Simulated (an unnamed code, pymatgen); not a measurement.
## Simulating diffraction from Mg3NiN

Wanted: positions, intensities and indices of the lines of Mg3NiN. The structure is made up (other elements in a known structure type) and was relaxed with DFT (PBEsol) in that symmetry; it need not be stable.

Library: pymatgen 2026.9.24; kinematic powder X-ray diffraction, neutral independent atoms without anomalous dispersion, Lorentz-polarisation factor of an unpolarised beam without monochromator.

## Run 1: X-rays of λ = 0.7749 Å

File sample.cif:

```cif
data_sample
_cell_length_a 4.57700
_cell_length_b 4.57700
_cell_length_c 4.57700
_cell_angle_alpha 90.0000
_cell_angle_beta 90.0000
_cell_angle_gamma 90.0000
_space_group_name_H-M_alt 'Pm-3m'
_space_group_IT_number 221
loop_
_space_group_symop_operation_xyz
  'x,y,z'
  '-x,-y,-z'
  '-y,x,z'
  'y,-x,-z'
  '-x,-y,z'
  'x,y,-z'
  'y,-x,z'
  '-y,x,-z'
  'x,-y,-z'
  '-x,y,z'
  '-y,-x,-z'
  'y,x,z'
  '-x,y,-z'
  'x,-y,z'
  'y,x,-z'
  '-y,-x,z'
  'z,x,y'
  '-z,-x,-y'
  'z,-y,x'
  '-z,y,-x'
  'z,-x,-y'
  '-z,x,y'
  'z,y,-x'
  '-z,-y,x'
  '-z,x,-y'
  'z,-x,y'
  '-z,-y,-x'
  'z,y,x'
  '-z,-x,y'
  'z,x,-y'
  '-z,y,x'
  'z,-y,-x'
  'y,z,x'
  '-y,-z,-x'
  'x,z,-y'
  '-x,-z,y'
  '-y,z,-x'
  'y,-z,x'
  '-x,z,y'
  'x,-z,-y'
  '-y,-z,x'
  'y,z,-x'
  '-x,-z,-y'
  'x,z,y'
  'y,-z,-x'
  '-y,z,x'
  'x,-z,y'
  '-x,z,-y'
loop_
_atom_site_label
_atom_site_type_symbol
_atom_site_fract_x
_atom_site_fract_y
_atom_site_fract_z
_atom_site_occupancy
  Ni1 Ni 0.500000 0.500000 0.500000 1
  Mg1 Mg 0.500000 0.500000 0.000000 1
  N1 N 0.000000 0.000000 0.000000 1
```

Contents of run.py:

```python
from pymatgen.analysis.diffraction.xrd import XRDCalculator
from pymatgen.core import Structure

s = Structure.from_file("sample.cif")
print(s.composition.formula, "|", len(s), "sites | density %.3f g/cm^3" % s.density)
calc = XRDCalculator(wavelength=0.7749)
pat = calc.get_pattern(s, two_theta_range=(0, 55))
print("2theta      d       I   hkl x multiplicity")
for tt, d, i, hkls in zip(pat.x, pat.d_hkls, pat.y, pat.hkls):
    if i >= 0.1:
        print("%7.3f %7.4f %7.2f  " % (tt, d, i) + " ".join("(" + " ".join(map(str, h["hkl"])) + ")x%d" % h["multiplicity"] for h in hkls))
```

```console
$ python run.py
```

```text
Mg3 Ni1 N1 | 5 sites | density 2.522 g/cm^3
2theta      d       I   hkl x multiplicity
  9.712  4.5770  100.00  (1 0 0)x6
 13.751  3.2364   43.46  (1 1 0)x12
 16.862  2.6425    3.87  (1 1 1)x8
 19.495  2.2885   71.96  (2 0 0)x6
 21.822  2.0469   53.45  (2 1 0)x24
 23.935  1.8686   17.27  (2 1 1)x24
 27.706  1.6182   49.67  (2 2 0)x12
 29.423  1.5257   27.80  (3 0 0)x6 (2 2 1)x24
 31.054  1.4474    7.06  (3 1 0)x24
 32.611  1.3800    1.35  (3 1 1)x24
 34.104  1.3213   16.43  (2 2 2)x8
 35.542  1.2694   11.92  (3 2 0)x24
 36.931  1.2233    7.55  (3 2 1)x48
 39.584  1.1442    7.08  (4 0 0)x6
 40.856  1.1101   14.27  (4 1 0)x24 (3 2 2)x24
 42.096  1.0788    3.52  (3 3 0)x12 (4 1 1)x24
 43.306  1.0500    0.38  (3 3 1)x24
 44.491  1.0234   17.68  (4 2 0)x24
 45.651  0.9988    9.12  (4 2 1)x48
 46.788  0.9758    1.59  (3 3 2)x24
 49.002  0.9343   11.69  (4 2 2)x24
 50.081  0.9154    3.82  (5 0 0)x6 (4 3 0)x24
 51.143  0.8976    3.42  (5 1 0)x24 (4 3 1)x48
 52.190  0.8808    0.17  (5 1 1)x24 (3 3 3)x8
 54.241  0.8499    6.42  (5 2 0)x24 (4 3 2)x48
```

It took 0.9 s on 4 threads of AMD EPYC 9B45 (Zen 5) (shared host), peak memory 0.17 GiB.

25 lines are printed; the strongest is 100 at 9.71° (d = 4.577 Å).

**Reading.** The cell of run 1 is cubic, Pm-3m. In the true structure no condition holds for general hkl: the lattice is primitive. The space group sets no further condition on zones or rows. Absences alone leave P23, Pm-3, P432, P-43m and Pm-3m; intensities must choose among them.

[Logs are printed without paths, hosts, clocks, repeated set-up lines and the standing remarks that a program may print on its own settings, such as how far it seeks lower states.]

[A formula made up here can match a known compound.]
